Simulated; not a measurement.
# CdAgCl3 (model cell, started as cubic perovskite with Cd in the octahedra): a soft mode frozen in, part 3 of 3

Wanted: the energy along a soft mode of CdAgCl3 (model cell, started as cubic perovskite with Cd in the octahedra) and the structure at the end.

DFT PBEsol, scalar-relativistic, plane waves, PAW.

So far. Step 5 (Energy along the mode, all amplitudes (two of the runs …): The lowest of the steps tried is the last one, at 0.6 Å, 107 meV/atom below the parent; the bottom of the well need not coincide with a step. Step 7 (The new phase in its own primitive cell): The largest force component left is 0.092 meV/Å and the pressure is -0.002 GPa, within the tolerances set. The cell now holds 23.84 Å³/atom. The relaxed cell has a = 6.997, c = 9.740 Å (conventional setting).

The structure was built from a prototype and need not be the compound's stable phase.

**8. Modes of the new phase**

A relaxed structure may still be a saddle point, so its zone-centre modes are computed. The response to a homogeneous field gives the Born charges and the dielectric tensor.

input.yaml

```yaml
crystal:
  lattice:
    - [-3.4984037761, 3.4984037761, 4.8702465872]
    - [3.4984037761, -3.4984037761, 4.8702465872]
    - [3.4984037761, 3.4984037761, -4.8702465872]
  atoms:
    - { symbol: Ag, position: [0.75, 0.25, 0.5] }
    - { symbol: Ag, position: [0.25, 0.75, 0.5] }
    - { symbol: Cd, position: [0.5, 0.5, 0.0] }
    - { symbol: Cd, position: [0.0, 0.0, 0.0] }
    - { symbol: Cl, position: [0.6579052586, 0.8420947414, 0.5] }
    - { symbol: Cl, position: [0.3420947414, 0.1579052586, 0.5] }
    - { symbol: Cl, position: [0.75, 0.75, 0.0] }
    - { symbol: Cl, position: [0.25, 0.25, 0.0] }
    - { symbol: Cl, position: [0.1579052586, 0.6579052586, 0.8158105173] }
    - { symbol: Cl, position: [0.8420947414, 0.3420947414, 0.1841894827] }
kpoints:
  mp_grid: { grid: [6, 6, 6] }
hamiltonian:
  xc: pbesol
scf:
  occupations: { method: fixed }
output:
  eigenvalues: true
phonons:
  method: dfpt
  dielectric: true
  rigid_motions: translations
```

On the command line:

```sh
dft run input.yaml --threads 8 --pin off --max-ram 14336MiB --backend cpu --events-out ev --progress --plain --runs-dir out
```

Numbers of over 12 decimals in the logs are rounded to 6 here.

Log:

```text
[...]
Crystal: 10 atoms, lattice volume = 238.424 Å³
Basis set: ecut = 420 eV, 4653 PW (Γ), exchange–correlation on 96×96×96 points (8 copies of the dense FFT grid, shifted against one another)
Bands: 72, of which v1, the nominal top of the filled ones, is band 60 counted from 1 (59 counted from 0)
Symmetry: 16 space group operations
k-points: 112 of 216 (irreducible under 1 space group operation, time reversal used)
[...]
SCF iter   1: F=—  HF=-37783.749961 eV  |F-HF|=—  |Δ(HF+E_count)|=         —  Δρ=5.95e-3  dr2=1.01e-1  ethr=1.77e-3  ⟨swp⟩=4.7  Hψ=25722  notcnv=0  defer=1064
[...]
SCF iter  11: F=-37783.719222 eV  HF=-37783.719222 eV  |F-HF|=0.00e0  |Δ(HF+E_count)|=  8.73e-11  Δρ=5.77e-8  dr2=8.29e-12  ethr=1.00e-12  ⟨swp⟩=14.8  Hψ=48600  notcnv=0
SCF 1 converged in 11 iterations: F = -37783.719222 eV  dr2 = 8.29e-12
[...]
NSCF: frozen V_eff on 4 k-points
DFPT response loops at Γ: preconditioner auto → Resta (q_TF=auto, 2.433 Å⁻¹)  ε∞=5.8 (no band partly filled); β = 1.00, the filter's whole step (`scf.mixing.beta` (0.50) is not read by the response loops at its default; to damp them type it under 1.00, their step now; it binds the ground state too); Broyden in place of MSR1
── the response to a field inside a basis, on 6×6×6 k-points: an SCF that follows is theirs, and a resumed run solves both again ──
Bands: 61, of which v1, the nominal top of the filled ones, is band 60 counted from 1 (59 counted from 0)
k-points: 28 of 216
[...]
Eigensolver: Dense (28 Hₖ)
SCF iter   1: F=—  HF=-37783.374729 eV  |F-HF|=—  |Δ(HF+E_count)|=         —  Δρ=6.58e-4  dr2=3.99e-4  ethr=1.00e-1
[...]
SCF iter   6: F=-37783.374850 eV  HF=-37783.374850 eV  |F-HF|=1.43e-8  |Δ(HF+E_count)|=   2.10e-7  Δρ=3.95e-6  dr2=4.33e-8  ethr=2.17e-10
SCF 1 converged in 6 iterations: F = -37783.374850 eV  dr2 = 4.33e-8
[...]
SCF converged after 11 iterations
Free energy (F): -37783.719222 eV
[...]
Internal energy: -37783.719222 eV  (E = F + TS)
E sigma→0 (E₀):  -37783.719222 eV
Fermi energy:    5.250097 eV
[...]
--- Band table (eV; the first three rows and the last of 112) ---
  k-point 0: bands = [... 56 lower, 4.8193, 5.0235, 5.0235, 5.2501, 7.0598, 8.1714, 8.9147, 11.8248, ... 8 higher]
  k-point 1: bands = [... 56 lower, 4.9384, 4.9951, 5.0180, 5.1344, 7.5686, 8.2862, 9.0540, 11.8024, ... 8 higher]
  k-point 2: bands = [... 56 lower, 4.7733, 4.8707, 4.9761, 5.0796, 8.4430, 8.6324, 9.4117, 11.3645, ... 8 higher]
  k-point 111: bands = [... 56 lower, 4.8646, 4.8646, 4.9102, 4.9102, 8.6892, 9.4834, 10.5408, 10.5717, ... 8 higher]
--- Phonons (Γ-DFPT): 8 representative perturbations + reference, on 112 of 216 k-points (Σ response iterations 32) ---
  k mesh reduced under 1 symmetry operation, with k and −k counted as one. Each operation leaves every solved perturbation unchanged. A smaller set is not considered because the run solves the response to a homogeneous field
  ASR residual: 4.537e-5 → 0.000e0 eV/Å²; symmetrization residual: 1.597e-5 eV/Å²
  ASR residual per site (eV/Å²): 4.54e-5 4.54e-5 1.71e-5 1.71e-5 1.15e-5 1.15e-5 8.32e-6 8.32e-6 1.15e-5 1.15e-5
  Γ frequencies (cm⁻¹): -119.56 -119.56 -76.33 -76.33 -51.81 -51.81 -16.85 0.00 0.00 0.00 22.67 22.67 34.43 66.43 66.43 88.56 95.56 98.00 98.00 121.85 121.85 149.22 166.23 182.46 198.52 216.08 223.48 223.48 333.15 357.99
  ε∞ (high-frequency dielectric tensor):
        4.047828     0.000000     0.000000
        0.000000     4.047828     0.000000
        0.000000     0.000000     4.546475
  softest optical mode at Γ: -119.56 cm⁻¹; the repairs (sum rule, projections) moved no ω² at Γ by more than (1.97 cm⁻¹)²
  Born effective charges Z* (e; rows j = field, columns β = displacement):
    site 0:
         1.29683   -0.00000    0.00000
         0.00000    1.29683   -0.00000
        -0.00000   -0.00000    1.87110
    site 1:
         1.29683    0.00000    0.00000
         0.00000    1.29683   -0.00000
        -0.00000   -0.00000    1.87110
    site 2:
         2.56035    0.00249   -0.00000
        -0.00249    2.56035   -0.00000
        -0.00000    0.00000    2.56069
    site 3:
         2.56035   -0.00249    0.00000
         0.00249    2.56035    0.00000
        -0.00000   -0.00000    2.56069
    site 4:
        -1.45664   -0.36868   -0.00000
        -0.36868   -1.45664   -0.00000
        -0.00000   -0.00000   -1.19344
    site 5:
        -1.45664   -0.36868   -0.00000
        -0.36868   -1.45664   -0.00000
        -0.00000   -0.00000   -1.19344
    site 6:
        -0.94389    0.00000    0.00000
         0.00000   -0.94389    0.00000
        -0.00000   -0.00000   -2.04491
    site 7:
        -0.94389   -0.00000    0.00000
         0.00000   -0.94389    0.00000
         0.00000   -0.00000   -2.04491
    site 8:
        -1.45664    0.36868   -0.00000
         0.36868   -1.45664   -0.00000
         0.00000    0.00000   -1.19344
    site 9:
        -1.45664    0.36868    0.00000
         0.36868   -1.45664    0.00000
        -0.00000    0.00000   -1.19344
  Z* charge neutrality: 1.763e-2 e pre-enforcement
  solved inside a basis spanned on kpoints, on 6×6×6 k-points, its susceptibility summed on 8×8×10: ε∞ is read to err by 1.8e-2, Z* by 3.8e-2 e (field_mesh: kpoints solves on kpoints); Z* is corrected for what the basis lacks
  optical modes at Γ without the LO–TO term, one row a degenerate level:
      ω (cm⁻¹)  modes    IR ((D/Å)²/amu)
       -119.56      2             0.0000
        -76.33      2             7.2066
        -51.81      2             0.0000
        -16.85      1             2.6686
         22.67      2             0.0582
         34.43      1             0.0000
         66.43      2             2.5957
[...]
optical modes at Γ + LO–TO along q̂ = [1.0000, 0.0000, 0.0000]:
      ω (cm⁻¹)  modes    IR ((D/Å)²/amu)
[...]
optical modes at Γ + LO–TO along q̂ = [0.0000, 1.0000, 0.0000]:
      ω (cm⁻¹)  modes    IR ((D/Å)²/amu)
[...]
optical modes at Γ + LO–TO along q̂ = [0.0000, 0.0000, 1.0000]:
      ω (cm⁻¹)  modes    IR ((D/Å)²/amu)
[...]
88.56      1             0.0000
         98.00      2             0.0000
        121.85      2             3.2988
        136.83      1             4.9157
        149.22      1             0.0000
        166.23      1             0.0000
        182.46      1             0.0000
        198.52      1             0.0000
        216.08      1             0.0000
        223.48      2             7.7350
        333.15      1             0.0000
        377.45      1             7.9704
```

It took 6.2 min on 8 threads of Arm Neoverse V2, shared host; peak memory 7 GiB.

This step gave:

| Property | Result |
| --- | --- |
| sum-rule residual before enforcement | 4.54e-5 eV/Å² |
| miss of the charge sum rule | 0.01763 e |
| estimated error of the dielectric tensor | 0.01788 |
| estimated error of the Born charges | 0.03788 e |
| point group | 4/mmm |
| highest optical mode at the zone centre (no LO-TO term) | 358.0 cm⁻¹ |
| lowest optical zone-centre mode | -119.6 cm⁻¹ |
| mean high-frequency dielectric constant | 4.214 |
| largest Born charge (third of the trace) | 2.560 e |
| top of the zone-centre spectrum with the field | 377.4 cm⁻¹ |

Without the LO-TO term. Patterns of degenerate modes are one choice out of their space. The modes at Γ (shares of kinetic energy by element, %) (negative means imaginary):

```
mode  frequency (cm⁻¹)  symmetry  Ag %  Cd %  Cl %
   1            -119.6        Eg     1     0    99
   2            -119.6        Eg     1     0    99
   3             -76.3        Eu    13     5    82
   4             -76.3        Eu    13     5    82
   5             -51.8        Eg    85     0    15
   6             -51.8        Eg    85     0    15
   7             -16.9       A2u    67    14    19
   8               0.0  acoustic    33    34    33
   9               0.0  acoustic    33    34    33
  10               0.0  acoustic    33    34    33
  11              22.7        Eu    52    37    11
  12              22.7        Eu    52    37    11
  13              34.4       B2g   100     0     0
  14              66.4        Eu     1    41    57
  15              66.4        Eu     1    41    57
  16              88.6       B1u     0     0   100
  17              95.6       A2u     0    34    65
  18              98.0        Eg    15     0    85
  19              98.0        Eg    15     0    85
  20             121.8        Eu     1    72    27
  21             121.8        Eu     1    72    27
  22             149.2       B1g     0     0   100
  23             166.2       A2g     0     0   100
  24             182.5       A1u     0   100     0
  25             198.5       A1g     0     0   100
  26             216.1       B2g     0     0   100
  27             223.5        Eu     0     9    91
  28             223.5        Eu     0     9    91
  29             333.1       A2g     0     0   100
  30             358.0       A2u     0    17    83
```

Displacements in mode 1 (-119.6 cm⁻¹), the largest set to 1:
```
Ag1 -0.07  0.00  0.00
Ag2  0.07  0.00  0.00
Cd3  0.00  0.00  0.00
Cd4  0.00  0.00  0.00
Cl5  0.00  0.00  0.71
Cl6  0.00  0.00 -0.71
Cl7 -1.00  0.03  0.00
Cl8  1.00 -0.03  0.00
Cl9  0.00  0.00  0.76
Cl10 0.00  0.00 -0.76
```

Displacements in mode 23 (166.2 cm⁻¹), the largest set to 1:
```
Ag1  0.00  0.00  0.00
Ag2  0.00  0.00  0.00
Cd3  0.00  0.00  0.00
Cd4  0.00  0.00  0.00
Cl5 -0.96 -0.96  0.00
Cl6  0.96  0.96  0.00
Cl7  0.00  0.00  1.00
Cl8  0.00  0.00 -1.00
Cl9 -0.96  0.96  0.00
Cl10 0.96 -0.96  0.00
```

Optical modes at the zone centre, without and with the macroscopic field of the longitudinal modes; each column is sorted by frequency, so a row need not hold one and the same mode. Modes with and without the field, by row:

```
rank among optical modes  no field (cm⁻¹)  q along (1, 0, 0) (cm⁻¹)  q along (0, 0, 1) (cm⁻¹)
                       1           -119.6                    -119.6                    -119.6
                       2           -119.6                    -119.6                    -119.6
                       3            -76.3                     -76.3                     -76.3
                       4            -76.3                     -51.8                     -76.3
                       5            -51.8                     -51.8                     -51.8
                       6            -51.8                     -40.2                     -51.8
                       7            -16.9                     -16.9                      22.7
                       8             22.7                      22.7                      22.7
                       9             22.7                      24.1                      34.4
                      10             34.4                      34.4                      45.4
                      11             66.4                      66.4                      66.4
                      12             66.4                      84.5                      66.4
                      13             88.6                      88.6                      88.6
                      14             95.6                      95.6                        98
                      15               98                        98                        98
                      16               98                        98                     121.8
                      17            121.8                     121.8                     121.8
                      18            121.8                     139.8                     136.8
                      19            149.2                     149.2                     149.2
                      20            166.2                     166.2                     166.2
                      21            182.5                     182.5                     182.5
                      22            198.5                     198.5                     198.5
                      23            216.1                     216.1                     216.1
                      24            223.5                     223.5                     223.5
                      25            223.5                     247.6                     223.5
                      26            333.1                     333.1                     333.1
                      27              358                       358                     377.4
```

Born charge (rows field, columns displacement) (e), principal values of the symmetric part by kind of site:

```
atom  atoms with these values    low  middle   high   mean
 Ag1                        2   1.30    1.30   1.87   1.49
 Cd3                        2   2.56    2.56   2.56   2.56
 Cl5                        4  -1.83   -1.19  -1.09  -1.37
 Cl7                        2  -2.04   -0.94  -0.94  -1.31
```

In full for Cl7:

```
-0.94  0.00  0.00
 0.00 -0.94  0.00
 0.00  0.00 -2.04
```

High-frequency dielectric tensor:

```
4.05 0.00 0.00
0.00 4.05 0.00
0.00 0.00 4.55
```

Transverse modes; imaginary modes are left out. Lines of the infrared spectrum (strongest = 100):

```
position (cm⁻¹)  label  relative intensity
             23     Eu                 0.8
             34    B2g                 0.0
             66     Eu                  34
             89    B1u                 0.0
             96    A2u                  53
             98     Eg                 0.0
            122     Eu                  43
            149    B1g                 0.0
            166    A2g                 0.0
            182    A1u                 0.0
            198    A1g                 0.0
            216    B2g                 0.0
            224     Eu                 100
            333    A2g                 0.0
            358    A2u                  85
```

Before it was imposed, the acoustic sum rule was missed by 4.5e-5 eV/Å² and the charge sum rule by 0.018 e. Small misses are needed for a sound result but don't prove that mesh and cutoff are converged. The lowest optical mode is imaginary, 119.6i cm⁻¹, so the energy falls along it.

**9. Outcome**

| Item | Value |
| --- | --- |
| unstable mode of the parent | q = (-0.5, -0.5, -0.5), 126i cm⁻¹ |
| depth at the lowest point sampled | 107 meV/atom |
| largest atomic shift at that point | 0.6 Å |
| space group reached (within 0.01 Å) | I4/mcm |
| energy gained over the parent (first relaxation, on the mesh of the frozen mode) | 180 meV/atom |
| volume per atom, phase reached | 23.8 Å³ |
| gap on the k-mesh, phase reached | 1.81 eV |
| lowest optical zone-centre mode, phase reached | -120 cm⁻¹ |
| highest optical mode at the zone centre (no LO-TO term), phase reached | 358 cm⁻¹ |

What this shows: Along this mode the structure falls into I4/mcm, 180 meV/atom below the parent. At the parent's cell the well is 106.7 meV/atom deep on the steps tried, with its lowest point at a shift of 0.6 Å. That is the last step tried, so the steps alone don't bracket the bottom of the well. Relaxing atoms and cell changes the gain by +73.04 meV/atom against the lowest step (energies at zero smearing). The new phase still has an imaginary mode at the zone centre of its cell, so it is a saddle point on the way to a lower structure. Of the 7 patterns followed to their end from this parent, this one ends 146 meV/atom above the lowest, R-3c. Each path keeps the symmetry of its pattern, so a lower phase may lie along a pattern not tried. The starting cell was built on a prototype and not taken from a measurement, so the phase need not exist.

[Logs are printed without paths, hosts, clocks, repeated set-up lines and the standing remarks that a program may print on its own settings, such as how far it seeks lower states.]

[Hosts, paths, dates, database ids (printed as entryN), source tags and the programs' standing remarks are cut or masked in the printed files.]
